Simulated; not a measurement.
# What other settings do to the phonons of NaI (model cell, started as CsCl type)

Aim: a phonon run on NaI (model cell, started as CsCl type) at the usual settings, then tests of other inputs against it.

Method: DFT PBEsol, scalar-relativistic, plane waves, PAW.

Report form: the programs' logs are mostly left out.

The structure was built from a prototype and need not be the compound's stable phase.

## 1. Starting point

Symmetry: Pm-3m, No. 221, cubic system. Conventional cell: a = 3.987 Å, b = 3.987 Å, c = 3.987 Å, α = 90.00°, β = 90.00°, γ = 90.00°. Na has 8 I at 3.45 Å nearest. Nearest to I lie 8 Na at 3.45 Å. Farther neighbours and most contacts between anions are not listed.

Structure file:

```cif
data_structure
_symmetry_space_group_name_H-M 'Pm-3m'
_symmetry_Int_Tables_number 221
_cell_length_a 3.9873
_cell_length_b 3.9873
_cell_length_c 3.9873
_cell_angle_alpha 90.000
_cell_angle_beta 90.000
_cell_angle_gamma 90.000
_cell_volume 63.39
loop_
_atom_site_label
_atom_site_type_symbol
_atom_site_symmetry_multiplicity
_atom_site_Wyckoff_symbol
_atom_site_fract_x
_atom_site_fract_y
_atom_site_fract_z
_atom_site_occupancy
Na1 Na 1 a 0.00000 0.00000 0.00000 1
I1 I 1 b 0.50000 0.50000 0.50000 1
```

## 2. Modes at Γ

The cell comes from relaxations at this level that are not shown. The zone centre comes first: it holds the modes that light can see, as far as symmetry allows. The response to a homogeneous field gives the Born charges and the dielectric tensor, and its change with displacement the Raman tensors.

Input file input.yaml:

```yaml
crystal:
  lattice:
    - [3.987300671, 0.0, 0.0]
    - [0.0, 3.987300671, 0.0]
    - [0.0, 0.0, 3.987300671]
  atoms:
    - { symbol: Na, position: [0.0, 0.0, 0.0] }
    - { symbol: I, position: [0.5, 0.5, 0.5] }
kpoints:
  mp_grid: { grid: [8, 8, 8] }
hamiltonian:
  xc: pbesol
scf:
  occupations: { method: fixed }
output:
  eigenvalues: true
phonons:
  method: dfpt
  dielectric: true
  rigid_motions: translations
  raman: true
```

The run is started by

```
> dft run input.yaml --threads 4 --pin off --max-ram 7168MiB --backend cpu --events-out ev --progress --plain --runs-dir out
```

Wall time 33 s (4 threads of Intel Xeon Platinum 8375C at 2.90GHz (Ice Lake), shared host); peak memory 0.86 GiB; 2 min of CPU time.

This step gave:

```
gap on the k-mesh                                       : 2.267 eV
volume per atom                                         : 31.70 Å³
sum-rule residual before enforcement                    : 7.00e-6 eV/Å²
miss of the charge sum rule                             : 0.004321 e
estimated error of the dielectric tensor                : 0.01278
estimated error of the Born charges                     : 0.02069 e
point group                                             : m-3m
highest optical mode at the zone centre (no LO-TO term) : 53.25 cm⁻¹
lowest optical zone-centre mode                         : 53.25 cm⁻¹
mean high-frequency dielectric constant                 : 3.845
largest Born charge (third of the trace)                : 1.325 e
mean static dielectric constant                         : 28.54
top of the zone-centre spectrum with the field          : 145.1 cm⁻¹
```

Without the LO-TO term. Patterns of degenerate modes are one choice out of their space. The modes at Γ (shares of kinetic energy by element, %):

```
mode  frequency (cm⁻¹)  symmetry  Na %  I %
   1               0.0  acoustic    15   85
   2               0.0  acoustic    15   85
   3               0.0  acoustic    15   85
   4              53.2       T1u    85   15
   5              53.2       T1u    85   15
   6              53.2       T1u    85   15
```

Displacements in mode 4 (53.2 cm⁻¹), the largest set to 1:
```
Na1  0.00  1.00  0.00
I2   0.00 -0.18  0.00
```

Before it was imposed, the acoustic sum rule was missed by 7.0e-6 eV/Å² and the charge sum rule by 0.0043 e. Small misses are needed for a sound result but don't prove that mesh and cutoff are converged. The lowest optical mode is real, 53.2 cm⁻¹.

The log warns of the k mesh: “the force constants stand on the 8×8×8 k-mesh, whose period is 13.85 times the interband length at k = (0.0000, 0.0000, 0.0000), direct gap 2.974 eV, under 14: take them and everything formed from them as unconverged”.

## 3. Phonons on a q mesh

Stability and thermal properties need the whole zone. Linear response on a 4×4×4 q mesh gives force constants as far as a supercell of that size would, and the tensors from the zone-centre run are typed in so that the long-range dipole term is interpolated apart.

input.yaml, the sections that differ from step 2:

```yaml
phonons:
  method: dfpt
  qmesh: [4, 4, 4]
  temperatures: { t_max: 1000, t_step: 50 }
  qpath:
    path:
      - [[0.0, 0.0, 0.0], [0.0, 0.5, 0.0], [0.5, 0.5, 0.0], [0.0, 0.0, 0.0], [0.5, 0.5, 0.5], [0.0, 0.5, 0.0]]
      - [[0.5, 0.5, 0.5], [0.5, 0.5, 0.0]]
    npoints: 10
  non_analytic_term:
    high_frequency_dielectric_tensor: [[3.8445, 0.0, 0.0], [0.0, 3.8445, 0.0], [0.0, 0.0, 3.8445]]
    born_effective_charges:
      - { species: Na, tensor: [[1.3253, 0.0, 0.0], [0.0, 1.3253, 0.0], [0.0, 0.0, 1.3253]] }
      - { species: I, tensor: [[-1.3253, 0.0, 0.0], [0.0, -1.3253, 0.0], [0.0, 0.0, -1.3253]] }
    source: "zone-centre run at this cell"
# crystal, kpoints, hamiltonian, scf, output: as in step 2
```

The job ended after 93 s (4 threads; peak memory 1.1 GiB; 5.9 min of CPU time).

This step gave:

| Property | Result |
| --- | --- |
| sum-rule residual before enforcement | 5.04e-6 eV/Å² |
| lowest frequency on the path | -50.51 cm⁻¹ |
| highest frequency on the path or at a solved wavevector | 165.8 cm⁻¹ |
| lowest mode on the q mesh (acoustic modes at Γ apart) | -50.51 cm⁻¹ |

Frequencies (cm⁻¹) solved at each irreducible wavevector; negative means imaginary. Frequencies by wavevector, by row:

```
q in reciprocal lattice units  star  mode 1  mode 2  mode 3  mode 4  mode 5  mode 6
                        0 0 0     1       0       0       0    53.2    53.2    53.2
                     0 0 0.25     6   -18.7   -18.7    51.9    51.9      65   155.8
                     0 0 -0.5     3   -31.8   -31.8    52.6    52.6    87.5   165.8
                  0 0.25 0.25    12   -30.6    49.3    60.1    61.9    72.7   123.5
                  0 0.25 -0.5    12   -41.4    47.5    55.6    71.4    84.1   120.8
                  0 -0.5 -0.5     3   -50.5      42    77.4    77.4    87.7    87.7
               0.25 0.25 0.25     8    55.8    55.8    56.3    74.3    74.3   101.5
               0.25 0.25 -0.5    12    48.2    50.2    69.5    77.7    79.5   104.1
               0.25 -0.5 -0.5     6    40.8    73.9    73.9    76.3    92.4    92.4
               -0.5 -0.5 -0.5     1    68.4    68.4    68.4    98.8    98.8    98.8
```

Symmetry leaves 10 wavevectors to solve. The lowest mode among them, the acoustic zeros apart, lies at q = (0, -0.5, -0.5) and is imaginary, 50.5i cm⁻¹, so the energy falls along it.

## 4. Test: a typed displacement of 0.3 Å

The change under test: a typed displacement of 0.3 Å. A short step drowns in force noise and a long one picks up anharmonic terms. Against the base run the input also has finite displacements, to which this key belongs, in place of linear response, in the unit cell, no typed dielectric and Born tensors and a cap on SCF iterations.

input.yaml, the sections that differ from step 3:

```yaml
scf:
  occupations: { method: fixed }
  max_iter: 60
phonons:
  method: fd
  supercell: [1, 1, 1]
  amplitude: 0.3
# crystal, kpoints, hamiltonian, output: as in step 3
```

The job ended after 11 s (4 threads; peak memory 0.48 GiB; 41 s of CPU time).

Numbers from this step:

```
sum-rule residual before enforcement                    : 5.31e-4 eV/Å²
highest optical mode at the zone centre (no LO-TO term) : 53.27 cm⁻¹
lowest optical zone-centre mode                         : 53.27 cm⁻¹
```

Without the LO-TO term. Patterns of degenerate modes are one choice out of their space. Modes at Γ, with each element's share of the kinetic energy:

```
mode  frequency (cm⁻¹)  symmetry  Na %  I %
   1               0.0  acoustic    15   85
   2               0.0  acoustic    15   85
   3               0.0  acoustic    15   85
   4              53.3       T1u    85   15
   5              53.3       T1u    85   15
   6              53.3       T1u    85   15
```

With finite displacements and a typed displacement of 0.3 Å in place of linear response, the modes at Γ move by less than 0.1 cm⁻¹. The program judged the typed step too long and went on with 0.01875 Å, as its log says.

## 5. Test: spin polarisation on

The change under test: spin polarisation on. A non-magnetic cell should fall back to the same result. Against the base run the input also has no typed dielectric and Born tensors, no q mesh and Gaussian smearing of 0.05 eV.

Input file input.yaml:

```yaml
crystal:
  lattice:
    - [3.987300671, 0.0, 0.0]
    - [0.0, 3.987300671, 0.0]
    - [0.0, 0.0, 3.987300671]
  atoms:
    - { symbol: Na, position: [0.0, 0.0, 0.0], spin: 1.0 }
    - { symbol: I, position: [0.5, 0.5, 0.5] }
kpoints:
  mp_grid: { grid: [8, 8, 8] }
hamiltonian:
  xc: pbesol
scf:
  occupations: { method: gaussian, width: 0.05 }
output:
  eigenvalues: true
  populations: true
magnetization:
  spin_polarized: true
phonons:
  method: dfpt
```

The job ended after 8.5 s (4 threads; peak memory 0.73 GiB; 29 s of CPU time).

Numbers from this step:

- gap by spin: 2.267, 2.267 eV
- sum-rule residual before enforcement: 9.03e-5 eV/Å²
- highest optical mode at the zone centre (no LO-TO term): 53.25 cm⁻¹
- lowest optical zone-centre mode: 53.25 cm⁻¹

Without the LO-TO term. Patterns of degenerate modes are one choice out of their space. The modes at Γ (shares of kinetic energy by element, %):

(Unchanged from step 2.)

With spin polarisation on the modes at Γ move by less than 0.1 cm⁻¹.

## 6. Test: Methfessel-Paxton smearing 0.05 eV

The change under test: Methfessel-Paxton smearing 0.05 eV. Smearing changes how the states near the Fermi level or the gap screen a displacement. Against the base run the input also has a 2×2×2 q mesh and no typed dielectric and Born tensors.

Input file input.yaml:

```yaml
crystal:
  lattice:
    - [3.987300671, 0.0, 0.0]
    - [0.0, 3.987300671, 0.0]
    - [0.0, 0.0, 3.987300671]
  atoms:
    - { symbol: Na, position: [0.0, 0.0, 0.0] }
    - { symbol: I, position: [0.5, 0.5, 0.5] }
kpoints:
  mp_grid: { grid: [8, 8, 8] }
hamiltonian:
  xc: pbesol
scf:
  occupations: { method: methfessel_paxton, width: 0.05 }
output:
  eigenvalues: true
phonons:
  method: dfpt
  qmesh: [2, 2, 2]
  temperatures: { t_max: 1000, t_step: 50 }
  qpath:
    path:
      - [[0.0, 0.0, 0.0], [0.0, 0.5, 0.0], [0.5, 0.5, 0.0], [0.0, 0.0, 0.0], [0.5, 0.5, 0.5], [0.0, 0.5, 0.0]]
      - [[0.5, 0.5, 0.5], [0.5, 0.5, 0.0]]
    npoints: 10
```

The job ended after 29 s (4 threads; peak memory 0.73 GiB).

Numbers from this step:

```yaml
sum_rule_residual_before_enforcement: 6.88e-6 eV/Å²
miss_of_the_charge_sum_rule: 0.001215 e
estimated_error_of_the_dielectric_tensor: 0.01140
estimated_error_of_the_born_charges: 0.01836 e
mean_high_frequency_dielectric_constant: 3.838
largest_born_charge_third_of_the_trace: 1.322 e
top_of_the_zone_centre_spectrum_with_the_field: 144.9 cm⁻¹
```

Frequencies (cm⁻¹) solved at each irreducible wavevector; negative means imaginary. Frequencies by wavevector, by row:

```
q in reciprocal lattice units  star  mode 1  mode 2  mode 3  mode 4  mode 5  mode 6
                        0 0 0     1       0       0       0    53.2    53.2    53.2
                     0 0 -0.5     3   -31.8   -31.8    52.6    52.6    87.5   165.8
                  0 -0.5 -0.5     3   -50.5      42    77.4    77.4    87.7    87.7
               -0.5 -0.5 -0.5     1    68.4    68.4    68.4    98.8    98.8    98.8
```

Without the LO-TO term. Patterns of degenerate modes are one choice out of their space. Modes at Γ, with each element's share of the kinetic energy:

(Unchanged from step 2.)

With Methfessel-Paxton smearing 0.05 eV the modes at Γ move by less than 0.1 cm⁻¹. The gap is many times the width, so the smearing changes the occupations by next to nothing.

## 7. Results

```json
{
  "highest optical mode at the zone centre (no LO-TO term), base": "53.2 cm⁻¹",
  "lowest optical zone-centre mode, base": "53.2 cm⁻¹",
  "highest optical mode at the zone centre (no LO-TO term), a typed displacement of 0.3 Å": "53.3 cm⁻¹",
  "lowest optical zone-centre mode, a typed displacement of 0.3 Å": "53.3 cm⁻¹",
  "highest optical mode at the zone centre (no LO-TO term), spin polarisation on": "53.2 cm⁻¹",
  "lowest optical zone-centre mode, spin polarisation on": "53.2 cm⁻¹",
  "highest optical mode at the zone centre (no LO-TO term), Methfessel-Paxton smearing 0.05 eV": "53.2 cm⁻¹",
  "lowest optical zone-centre mode, Methfessel-Paxton smearing 0.05 eV": "53.2 cm⁻¹"
}
```

In words: With finite displacements and a typed displacement of 0.3 Å in place of linear response, the modes at Γ move by less than 0.1 cm⁻¹. The program judged the typed step too long and went on with 0.01875 Å, as its log says. With spin polarisation on the modes at Γ move by less than 0.1 cm⁻¹. With Methfessel-Paxton smearing 0.05 eV the modes at Γ move by less than 0.1 cm⁻¹. The gap is many times the width, so the smearing changes the occupations by next to nothing. The base run itself has imaginary modes: it ran to its end, but the structure is not a minimum. With the field response the log warns that the k mesh is coarse for the force constants too, so the frequencies may not be converged. Spin-orbit coupling is left out, which can matter for the heavy elements here. The starting cell was built on a prototype and not taken from a measurement, so the phase need not exist. These are harmonic frequencies at zero temperature: anharmonic shifts, linewidths and thermal expansion are left out.

[Logs are printed without paths, hosts, clocks, repeated set-up lines and the standing remarks that a program may print on its own settings, such as how far it seeks lower states.]

[Hosts, paths, dates, database ids (printed as entryN), source tags and the programs' standing remarks are cut or masked in the printed files.]
